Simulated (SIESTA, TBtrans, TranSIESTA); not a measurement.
# 3 atomic layers of Si(001) between CoSi2(001) leads (relaxed at zero bias, lead layers held): electron transport, part 3 of 5

Which level of theory is enough for the transmission of 3 atomic layers of Si(001) between CoSi2(001) leads (relaxed at zero bias, lead layers held)? The current runs along the third cell vector; the first and last atoms are layers of the leads.

SIESTA 5.4.2, TranSIESTA 5.4.2 and TBtrans 5.4.2; PBE, numerical atomic orbitals (DZP), PseudoDojo norm-conserving files converted to PSML; other levels are named step by step (the session's first sound run).

So far. Step 3 (Bulk run of the lead): SIESTA lists orbital radii in bohr. The longest on the lead's atoms, 6.84 bohr, is 3.62 Å, so two such orbitals overlap up to 7.24 Å; the nearest atoms of layers two apart are 12.30 Å apart. The projectors of the pseudopotentials let the Hamiltonian reach a little farther than the overlap. Step 4 (The junction at zero bias): The open region is not held to a fixed charge; it ends 0.0050 electron under neutrality, which is small.

### Step 5. Transmission at zero bias

This step: PBE, numerical atomic orbitals (DZP), PseudoDojo norm-conserving files converted to PSML; open system by non-equilibrium Green functions (TBtrans 5.4.2).

With the Hamiltonian fixed, the transmission follows on an energy grid along the real axis; no further self-consistency is needed.

Contents of TBT.fdf:

```
TS.Voltage 0 eV
%block TBT.k
  14 0 0 0.0
  0 14 0 0.0
  0 0 1 0.0
%endblock TBT.k
%block TBT.Contour.line
  from -0.62 eV to 0.62 eV
  delta 0.04 eV
  method mid-rule
%endblock TBT.Contour.line
TBT.T.Bulk true
TBT.DOS.Gf true
TBT.T.Eig 0
TBT.Elecs.Eta 0.0001 eV
%include DEV.fdf
```

The run is started by

```
$ OMP_NUM_THREADS=1 mpirun -n 4 tbtrans TBT.fdf > dzp.tbt0.out
```

The program printed:

```text
[set-up: chosen lines alone; mixer, timer, moment and ruler lines and repeats of a warning are left out throughout]
                           *  WELCOME TO TBtrans  *
reinit: Reading from file TBT.fdf
reinit: System Label: DEV
tbt: Number of transport k-points = 100
tbt: Electronic temperature (reference)             =  300.0000 K
tbt: No applied bias
tbt:           >> Electrodes <<
tbt: >> Left
tbt:   Chemical shift                               =    0.000000 eV
tbt:   Electronic temperature                       =  300.000000 K
tbt:   Electrode self-energy imaginary Eta          =  0.1000E-03 eV
tbt: >> Right
tbt:   Chemical shift                               =    0.000000 eV
tbt:   Electronic temperature                       =  300.000000 K
tbt:   Electrode self-energy imaginary Eta          =  0.1000E-03 eV
ts:              >> TBtrans contour <<
 Left principal cell is perfect!
 Right principal cell is perfect!
Region (17): [A]-device
  [ 13 -- 29 ]
  [ 1 -- 12 ]
  [ 13 -- 19 ]
  [ 30 -- 41 ]
  [ 21 -- 29 ]
Region (3): [TRI] device region
tbt: [memory] sum of electrode and sparse: 25.971 MB
tbt: Estimated file size of DEV.TBT.nc: 7.200 MB
[...]
Currents (ensure entire Fermi function window):
Left -> Right, V [V] / I [A]:  0.00000     V /  0.00000     A
Left -> Right, V [V] / P [W]:  0.00000     V /  0.00000     W
```

Wall time 6.6 min (4 MPI ranks of Arm Neoverse V1, shared host); peak memory 0.29 GiB.

This step gave:

| Item | Value |
| --- | --- |
| transmission at the Fermi level | 0.4796 |
| open channels of the lead | 1.545 |
| conductance | 0.4693 G₀ |
| conductance per area | 2.49e14 S/m² |

One spin. Table of transmission by energy, zero at the Fermi level:

```
energy (eV)  transmission
     -0.600         0.441
     -0.560         0.489
     -0.520         0.491
     -0.480         0.497
     -0.440         0.514
     -0.400         0.534
     -0.360         0.524
     -0.320         0.507
     -0.280         0.506
     -0.240         0.511
     -0.200         0.476
     -0.160         0.466
     -0.120         0.464
     -0.080         0.454
     -0.040         0.462
      0.000         0.480
      0.040         0.482
      0.080         0.435
      0.120         0.428
      0.160         0.420
      0.200         0.399
      0.240         0.372
      0.280         0.384
      0.320         0.364
      0.360         0.359
      0.400         0.353
      0.440         0.334
      0.480         0.339
      0.520         0.375
      0.560         0.322
      0.600         0.320
```

At the mean Fermi level; k in fractions of b1, b2. Transmission by k, the first 40 of 100 rows:

```
      k1       k2    weight         t
 -0.4286        0    0.0102   0.01175
 -0.3571        0    0.0102    0.1488
 -0.2857        0    0.0102    0.7219
 -0.2143        0    0.0102     1.277
 -0.1429        0    0.0102     1.585
-0.07143        0    0.0102     1.626
       0        0  0.005102     1.569
     0.5        0  0.005102  0.007209
 -0.4286  0.07143    0.0102    0.0297
 -0.3571  0.07143    0.0102    0.7885
 -0.2857  0.07143    0.0102    0.9912
 -0.2143  0.07143    0.0102     1.122
 -0.1429  0.07143    0.0102     1.485
-0.07143  0.07143    0.0102      1.69
       0  0.07143    0.0102     1.632
 0.07143  0.07143    0.0102      1.69
  0.1429  0.07143    0.0102     1.485
  0.2143  0.07143    0.0102     1.122
  0.2857  0.07143    0.0102    0.9912
  0.3571  0.07143    0.0102    0.7885
  0.4286  0.07143    0.0102    0.0297
     0.5  0.07143    0.0102  0.006193
 -0.4286   0.1429    0.0102   0.07445
 -0.3571   0.1429    0.0102   0.02878
 -0.2857   0.1429    0.0102     0.867
 -0.2143   0.1429    0.0102     1.137
 -0.1429   0.1429    0.0102     1.221
-0.07143   0.1429    0.0102     1.447
       0   0.1429    0.0102      1.54
 0.07143   0.1429    0.0102     1.447
  0.1429   0.1429    0.0102     1.221
  0.2143   0.1429    0.0102     1.137
  0.2857   0.1429    0.0102     0.867
  0.3571   0.1429    0.0102   0.02878
  0.4286   0.1429    0.0102   0.07445
     0.5   0.1429    0.0102  2.64e-10
 -0.4286   0.2143    0.0102  2.64e-10
 -0.3571   0.2143    0.0102   0.06984
 -0.2857   0.2143    0.0102    0.1958
 -0.2143   0.2143    0.0102     1.055
```

Mulliken DOS an atom, one spin over height of the atomic layer and energy from the Fermi level.

Values in states/eV, 22 rows by 12 columns, each cell a mean:
```
0.11 0.06 0.12 0.17 0.18 0.12 0.20 0.21 0.12 0.06 0.10 0.06
0.12 0.06 0.14 0.17 0.19 0.15 0.19 0.18 0.14 0.06 0.12 0.06
0.13 0.05 0.14 0.14 0.16 0.12 0.15 0.13 0.13 0.05 0.12 0.06
0.14 0.05 0.13 0.11 0.12 0.08 0.12 0.11 0.12 0.05 0.13 0.06
0.16 0.06 0.12 0.09 0.10 0.07 0.10 0.09 0.11 0.06 0.15 0.07
0.17 0.06 0.12 0.08 0.09 0.07 0.09 0.08 0.11 0.06 0.16 0.07
0.19 0.07 0.13 0.09 0.10 0.08 0.10 0.09 0.13 0.07 0.18 0.08
0.20 0.07 0.14 0.09 0.10 0.08 0.10 0.10 0.14 0.07 0.20 0.08
0.21 0.07 0.14 0.09 0.10 0.08 0.10 0.09 0.13 0.07 0.20 0.08
0.25 0.08 0.15 0.12 0.13 0.12 0.14 0.12 0.15 0.08 0.23 0.09
0.27 0.09 0.19 0.23 0.24 0.25 0.21 0.20 0.17 0.09 0.24 0.10
0.28 0.08 0.16 0.12 0.13 0.12 0.13 0.12 0.15 0.08 0.25 0.09
0.29 0.09 0.17 0.11 0.12 0.11 0.12 0.11 0.17 0.08 0.27 0.10
0.32 0.09 0.20 0.12 0.12 0.13 0.12 0.12 0.19 0.09 0.30 0.11
0.36 0.10 0.22 0.24 0.27 0.20 0.13 0.13 0.20 0.10 0.33 0.12
0.39 0.11 0.22 0.17 0.19 0.19 0.19 0.17 0.21 0.10 0.35 0.12
0.42 0.11 0.21 0.11 0.12 0.13 0.12 0.11 0.20 0.10 0.37 0.12
0.50 0.12 0.22 0.11 0.12 0.12 0.12 0.11 0.21 0.11 0.43 0.14
0.54 0.13 0.24 0.10 0.11 0.11 0.11 0.10 0.22 0.12 0.47 0.15
0.75 0.19 0.33 0.11 0.12 0.12 0.11 0.10 0.25 0.13 0.54 0.17
1.30 0.39 0.63 0.13 0.14 0.14 0.12 0.12 0.28 0.14 0.61 0.17
0.80 0.14 0.28 0.11 0.12 0.12 0.11 0.10 0.24 0.13 0.63 0.16
```
Columns: height of the atomic layer (Å) from 11.5 to 26.6 (not evenly spaced); rows upwards: energy from the Fermi level (eV) from -0.6 to 0.6.

One spin. The open channels of the lead by energy, zero at the Fermi level:

energy (eV), open channels of the lead and a bar from the least value:
```
   -0.600       2.08 ##########################
   -0.560       2.28 ##############################
   -0.520       2.24 #############################
   -0.480       2.24 #############################
   -0.440       2.09 ##########################
   -0.400       1.95 #######################
   -0.360       1.99 ########################
   -0.320       1.89 ######################
   -0.280       1.77 ###################
   -0.240       1.69 #################
   -0.200       1.65 ################
   -0.160       1.61 ###############
   -0.120       1.51 #############
   -0.080       1.50 #############
   -0.040       1.54 ##############
    0.000       1.54 ##############
    0.040       1.54 ##############
    0.080       1.54 ##############
    0.120       1.48 #############
    0.160       1.36 ##########
    0.200       1.28 ########
    0.240       1.24 #######
    0.280       1.28 ########
    0.320       1.18 ######
    0.360       1.18 ######
    0.400       1.14 #####
    0.440       1.16 #####
    0.480       1.16 #####
    0.520       1.10 ####
    0.560       1.08 ####
    0.600       0.91
```

One spin; device region. Density of states, device against energy, zero at the Fermi level; read off at these points:

energy (eV), density of states, device (states/eV) and a bar from the least value:
```
   -0.600       3.54 ##############
   -0.560       3.73 ###############
   -0.520       6.12 ##############################
   -0.480       3.28 ############
   -0.440       3.08 ###########
   -0.400       2.91 ##########
   -0.360       2.94 ##########
   -0.320       2.66 ########
   -0.280       2.71 ########
   -0.240       3.29 ############
   -0.200       3.22 ############
   -0.160       2.51 #######
   -0.120       2.33 ######
   -0.080       2.18 #####
   -0.040       2.16 #####
    0.000       2.31 ######
    0.040       3.33 ############
    0.080       2.14 #####
    0.120       1.79 ##
    0.160       1.77 ##
    0.200       1.84 ###
    0.240       1.73 ##
    0.280       1.63 #
    0.320       1.48 #
    0.360       1.51 #
    0.400       1.58 #
    0.440       1.66 ##
    0.480       1.74 ##
    0.520       2.61 ########
    0.560       1.39 
    0.600       2.33 ######
```

The conductance is 0.469 G0. By hand: With G0 = 2e²/h = 77.48 µS, G = 0.469 × 77.48 µS = 36.4 µS, a resistance of 27.5 kΩ a cell. Per area that is a resistance of 0.00401 Ω µm², or 2.79 fΩ m² once the contact resistance of the lead's 1.539 channels (thermal mean) is taken off.

### Step 6. The junction at zero bias, case periodic cell

This step: PBE, numerical atomic orbitals (DZP), PseudoDojo norm-conserving files converted to PSML; periodic run of the junction (SIESTA 5.4.2).

Changed here: periodic cell. A periodic run needs no contour and no self-energies in its cycle; at zero bias it agrees with the open one where the leads screen well.

Contents of DEV.fdf:

```
SystemLabel DEV
NumberOfAtoms 41
NumberOfSpecies 2
%block ChemicalSpeciesLabel
  1 27 Co
  2 14 Si
%endblock ChemicalSpeciesLabel
LatticeConstant 1.0 Ang
%block LatticeVectors
  3.818377 0.000000 0.000000
  0.000000 3.818377 0.000000
  0.000000 0.000000 38.066500
%endblock LatticeVectors
AtomicCoordinatesFormat Ang
%block AtomicCoordinatesAndAtomicSpecies
  0.000000 0.000000 0.675000 1
  1.909188 0.000000 2.025000 2
  0.000000 1.909188 2.025000 2
  1.909188 1.909188 3.375000 1
  1.909188 0.000000 4.725000 2
  0.000000 1.909188 4.725000 2
  0.000000 0.000000 6.075000 1
  1.909188 0.000000 7.425000 2
  0.000000 1.909188 7.425000 2
  1.909188 1.909188 8.775000 1
  1.909188 0.000000 10.125000 2
  0.000000 1.909188 10.125000 2
  0.000000 0.000000 11.459499 1
  1.909189 -0.000000 12.729593 2
  -0.000000 1.909189 12.757757 2
  1.909188 1.909189 14.145720 1
  1.909188 -0.000000 15.299402 2
  -0.000000 1.909188 15.454246 2
  -0.000000 -0.000000 16.975763 2
  1.909188 -0.000000 18.359115 2
  1.909188 1.909188 19.743774 2
  1.909188 -0.000000 21.424940 2
  -0.000000 1.909188 21.267807 2
  -0.000000 -0.000000 22.575563 1
  1.909188 -0.000000 24.003256 2
  -0.000000 1.909188 23.972328 2
  1.909189 1.909188 25.274215 1
  1.909188 -0.000000 26.638332 2
  -0.000000 1.909188 26.622827 2
  0.000000 0.000000 27.941500 1
  1.909188 0.000000 29.291500 2
  0.000000 1.909188 29.291500 2
  1.909188 1.909188 30.641500 1
  1.909188 0.000000 31.991500 2
  0.000000 1.909188 31.991500 2
  0.000000 0.000000 33.341500 1
  1.909188 0.000000 34.691500 2
  0.000000 1.909188 34.691500 2
  1.909188 1.909188 36.041500 1
  1.909188 0.000000 37.391500 2
  0.000000 1.909188 37.391500 2
%endblock AtomicCoordinatesAndAtomicSpecies
XC.Functional GGA
XC.Authors PBE
PAO.BasisSize DZP
PAO.EnergyShift 0.01 Ry
PAO.SplitNorm 0.15
Mesh.Cutoff 300 Ry
ElectronicTemperature 300 K
Spin non-polarized
MaxSCFIterations 200
SCF.MustConverge true
SCF.DM.Tolerance 0.0001
SCF.H.Tolerance 0.001 eV
SCF.Mixer.Method Pulay
SCF.Mixer.Weight 0.05
SCF.Mixer.History 10
WriteMullikenPop 1
%block kgrid.MonkhorstPack
  8 0 0 0.0
  0 8 0 0.0
  0 0 2 0.0
%endblock kgrid.MonkhorstPack
%block TS.Elecs
  Left
  Right
%endblock TS.Elecs
%block TS.Elec.Left
  HS ELEC.TSHS
  DM-init bulk
  chemical-potential Left
  semi-inf-direction -A3
  electrode-position 1
  bulk true
  Eta 0.0001 eV
  Out-of-core true
  tbt.Out-of-core false
%endblock TS.Elec.Left
%block TS.Elec.Right
  HS ELEC.TSHS
  DM-init bulk
  chemical-potential Right
  semi-inf-direction +A3
  electrode-position end -1
  bulk true
  Eta 0.0001 eV
  Out-of-core true
  tbt.Out-of-core false
%endblock TS.Elec.Right
%block TS.ChemPots
  Left
  Right
%endblock TS.ChemPots
%block TS.ChemPot.Left
  mu V/2
  contour.eq
    begin
      C-Left
      T-Left
    end
%endblock TS.ChemPot.Left
%block TS.Contour.C-Left
  part circle
  from -120.0 eV + V/2 to -10 kT + V/2
  points 40
  method g-legendre
%endblock TS.Contour.C-Left
%block TS.Contour.T-Left
  part tail
  from prev to inf
  points 10
  method g-fermi
%endblock TS.Contour.T-Left
%block TS.ChemPot.Right
  mu -V/2
  contour.eq
    begin
      C-Right
      T-Right
    end
%endblock TS.ChemPot.Right
%block TS.Contour.C-Right
  part circle
  from -120.0 eV - V/2 to -10 kT - V/2
  points 40
  method g-legendre
%endblock TS.Contour.C-Right
%block TS.Contour.T-Right
  part tail
  from prev to inf
  points 10
  method g-fermi
%endblock TS.Contour.T-Right
TS.Elecs.Neglect.Principal true
TS.Contours.Eq.Pole 2.5 eV
%block TS.Contours.nEq
  neq
%endblock TS.Contours.nEq
%block TS.Contour.nEq.neq
  part line
  from -|V|/2 - 5 kT to |V|/2 + 5 kT
  delta 0.02 eV
  method mid-rule
%endblock TS.Contour.nEq.neq
Diag.ParallelOverK true
SaveElectrostaticPotential true
DM.UseSaveDM true
SolutionMethod diagon
TS.HS.Save true
```

The run is started by

```
$ OMP_NUM_THREADS=1 mpirun -n 4 siesta DEV.fdf > periodic.scf0.out
```

The program printed:

```text
[...]
initatomlists: Number of atoms, orbitals, and projectors:     41   605   738
siesta: k-grid: Number of k-points = 77
Attempting to read DM from file... Failed...
InitMesh: MESH = 40 x 40 x 400 = 640000
[...]
iscf     Eharris(eV)        E_KS(eV)     FreeEng(eV)     dDmax    Ef(eV) dHmax(eV)
[...]
scf:   24   -53309.101334   -53309.101327   -53309.128490  0.000083 -4.610114  0.003305
   scf:   25   -53309.101333   -53309.101330   -53309.128493  0.000055 -4.610020  0.002952
   scf:   26   -53309.101333   -53309.101332   -53309.128494  0.000047 -4.610015  0.001639
   scf:   27   -53309.101333   -53309.101332   -53309.128494  0.000021 -4.609989  0.000973
[...]
SCF Convergence by DM+H criterion
max |DM_out - DM_in|         :     0.0000205638
max |H_out - H_in|      (eV) :     0.0009733924
SCF cycle converged after 27 iterations
siesta:         Total =  -53309.101332
siesta:         Fermi =      -4.609989
Job completed
```

Run time: 8.5 min. Hardware: 4 MPI ranks; peak memory 1.6 GiB.

Counted from each run's Fermi level, the end layer's on-site energies lie 0.037 eV from those of the bulk electrode, a small step on average.

### Step 7. T(E) at 0 V, case periodic cell

This step: PBE, numerical atomic orbitals (DZP), PseudoDojo norm-conserving files converted to PSML; Hamiltonian of the periodic cell between leads' self-energies (TBtrans 5.4.2).

TBT.fdf, as its differences from that of step 5:

```diff
@@ -1,2 +1,3 @@
 TS.Voltage 0 eV
+TBT.HS DEV.TSHS
 %block TBT.k
```

The run is started by

```
$ OMP_NUM_THREADS=1 mpirun -n 4 tbtrans TBT.fdf > periodic.tbt0.out
```

The program printed:

```text
[set-up: chosen lines alone; mixer, timer, moment and ruler lines and repeats of a warning are left out throughout]
                           *  WELCOME TO TBtrans  *
reinit: Reading from file TBT.fdf
reinit: System Label: DEV
tbt: Number of transport k-points = 100
tbt: Electronic temperature (reference)             =  300.0000 K
tbt: No applied bias
tbt:           >> Electrodes <<
tbt: >> Left
tbt:   Chemical shift                               =    0.000000 eV
tbt:   Electronic temperature                       =  300.000000 K
[...]
tbt:   Electronic temperature                       =  300.000000 K
tbt:   Electrode self-energy imaginary Eta          =  0.1000E-03 eV
ts:              >> TBtrans contour <<
 Left principal cell is perfect!
 Right principal cell is perfect!
Region (17): [A]-device
  [ 13 -- 29 ]
  [ 1 -- 12 ]
  [ 13 -- 19 ]
  [ 30 -- 41 ]
  [ 21 -- 29 ]
Region (3): [TRI] device region
tbt: [memory] sum of electrode and sparse: 25.971 MB
tbt: Estimated file size of DEV.TBT.nc: 7.200 MB
[...]
Currents (ensure entire Fermi function window):
Left -> Right, V [V] / I [A]:  0.00000     V /  0.00000     A
Left -> Right, V [V] / P [W]:  0.00000     V /  0.00000     W
```

Run time: 6.6 min. Hardware: 4 MPI ranks; peak memory 0.29 GiB.

One spin. Transmission against energy, zero at the Fermi level:

```
energy (eV)  transmission
     -0.600         0.445
     -0.560         0.485
     -0.520         0.502
     -0.480         0.505
     -0.440         0.515
     -0.400         0.520
     -0.360         0.503
     -0.320         0.505
     -0.280         0.501
     -0.240         0.490
     -0.200         0.463
     -0.160         0.468
     -0.120         0.451
     -0.080         0.449
     -0.040         0.465
      0.000         0.477
      0.040         0.452
      0.080         0.417
      0.120         0.418
      0.160         0.411
      0.200         0.369
      0.240         0.365
      0.280         0.371
      0.320         0.351
      0.360         0.352
      0.400         0.339
      0.440         0.326
      0.480         0.353
      0.520         0.345
      0.560         0.307
      0.600         0.284
```

The conductance is 0.460 G0, 2.0 % under that of the case PBE, DZP. Per area that is a resistance of 0.00409 Ω µm², or 2.87 fΩ m² once the contact resistance of the lead's 1.539 channels (thermal mean) is taken off.

### Step 8. The junction at zero bias, case basis SZP, periodic cell

This step: PBE, numerical atomic orbitals (SZP), PseudoDojo norm-conserving files converted to PSML; periodic run of the junction (SIESTA 5.4.2).

Changed here: basis SZP, periodic cell. A smaller basis is cheaper as a rule and a larger one more complete; the conductance shows what that is worth. The electrode was run again at this level first.

DEV.fdf, as its differences from that of step 6:

```diff
@@ -59,3 +59,3 @@
 XC.Authors PBE
-PAO.BasisSize DZP
+PAO.BasisSize SZP
 PAO.EnergyShift 0.01 Ry
```

The run is started by

```
$ OMP_NUM_THREADS=1 mpirun -n 4 siesta DEV.fdf > szp.scf0.out
```

The program printed:

```text
[...]
initatomlists: Number of atoms, orbitals, and projectors:     41   417   738
siesta: k-grid: Number of k-points = 77
Attempting to read DM from file... Failed...
InitMesh: MESH = 40 x 40 x 400 = 640000
[...]
iscf     Eharris(eV)        E_KS(eV)     FreeEng(eV)     dDmax    Ef(eV) dHmax(eV)
[...]
scf:   23   -53298.256287   -53298.256281   -53298.283982  0.000124 -4.572775  0.002791
   scf:   24   -53298.256285   -53298.256283   -53298.283985  0.000073 -4.572953  0.001619
   scf:   25   -53298.256285   -53298.256284   -53298.283985  0.000031 -4.572997  0.001116
   scf:   26   -53298.256288   -53298.256286   -53298.283986  0.000040 -4.573019  0.000557
[...]
SCF Convergence by DM+H criterion
max |DM_out - DM_in|         :     0.0000400582
max |H_out - H_in|      (eV) :     0.0005571325
SCF cycle converged after 26 iterations
siesta:         Total =  -53298.256286
siesta:         Fermi =      -4.573019
Job completed
```

Wall time 3.5 min (4 MPI ranks); peak memory 1.4 GiB.

Counted from each run's Fermi level, the end layer's on-site energies lie 0.035 eV from those of the bulk electrode, a small step on average. The largest force on an atom between the electrode layers is 0.46 eV/Å.

(Continued in part 4 of 5.)

[Logs are printed without paths, hosts, clocks, repeated set-up lines and the standing remarks that a program may print on its own settings, such as how far it seeks lower states.]

[Hosts, paths, dates, database ids (printed as entryN), source tags and the programs' standing remarks are cut or masked in the printed files.]

[The hand estimate by Mott's formula is printed only where it lies within 25 % of the full integral.]
